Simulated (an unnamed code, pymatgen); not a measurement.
# Powder pattern of KAg

Space group R-3m (no. 166), a = 4.8604 Å, c = 12.0595 Å.

```csv
site,atom,x,y,z
3a,Ag,0,0,0
3b,K,2/3,1/3,5/6
```

The structure is made up (other elements in a known structure type) and was relaxed with DFT (r2SCAN) in that symmetry; it need not be stable.

Predict the lines for neutrons of λ = 1.494 Å, 0° to 80° (lines of intensity 0.1 or more), with isotropic B of 0.4 Å² (Ag) and 0.38 Å² (K).

```tsv
2θ (°)	d (Å)	I	hkl
21.419	4.0198	2.5	003
21.669	3.9741	7.3	101
24.999	3.4514	100.0	012
35.489	2.4510	50.9	104
35.803	2.4302	50.0	110
41.827	2.0927	2.0	015
42.101	2.0797	4.0	113
42.238	2.0733	2.0	021
43.636	2.0099	11.5	006
44.164	1.9870	33.8	202
51.299	1.7257	25.8	024
55.876	1.5944	1.2	107
56.207	1.5858	1.2	205
56.537	1.5773	2.4	211
57.672	1.5488	42.0	116
58.105	1.5383	41.5	122
63.520	1.4192	17.9	018
64.133	1.4070	35.3	214
64.336	1.4031	17.5	300
67.764	1.3399	0.3	009
68.160	1.3331	0.9	027
68.456	1.3280	1.7	125
68.653	1.3247	1.7	303
75.113	1.2255	13.8	208
75.870	1.2151	13.7	220
79.079	1.1734	1.4	119
79.453	1.1688	1.4	217
79.918	1.1631	1.4	223
```

The strongest lines are 012 at 25.00°, 104 at 35.49° and 110 at 35.80°. These are simulated lines (pymatgen; kinematic powder neutron diffraction, constant wavelength, bound coherent scattering lengths of natural elements, Lorentz factor 1/(sin² θ cos θ), nuclear scattering alone). In this Laue class inequivalent planes fall at the same angle; a line is named by one strong member, which may differ between radiations.

Intensity goes as |F|² × multiplicity × Lorentz factor, with F = Σ b exp(−B s²) × Σ exp 2πi(hx + ky + lz) over the elements, s = sin θ/λ (b in fm):

| hkl | s (Å⁻¹) | Ag: b·T × phase sum | K: b·T × phase sum | abs F | m | L | I |
| --- | --- | --- | --- | --- | --- | --- | --- |
| 012 | 0.145 | 5.87 × (3.00) | 3.64 × (3.00) | 28.5 | 6 | 21.9 | 100.0 |
| 021 | 0.241 | 5.79 × (3.00) | 3.59 × (-3.00) | 6.6 | 6 | 8.3 | 2.0 |
| 024 | 0.290 | 5.73 × (3.00) | 3.55 × (3.00) | 27.8 | 6 | 5.9 | 25.8 |

For 012, |F| is 100 % of what all atoms in phase would give; for 021 it is 23 %.

Wall times of the underlying runs (KAg), all on 4 threads of Arm Neoverse N1, shared host:

| program | run | level | atoms | k-mesh | cutoff | wall time |
| --- | --- | --- | --- | --- | --- | --- |
| pymatgen | neutron powder pattern | – | – | – | – | 1.9 s |
| unnamed code | cell relaxation | r2SCAN | 2 | 8×8×8 | 500 eV | 62 s |

[Logs are printed without paths, hosts, clocks, repeated set-up lines and the standing remarks that a program may print on its own settings, such as how far it seeks lower states.]

[A formula made up here can match a known compound.]
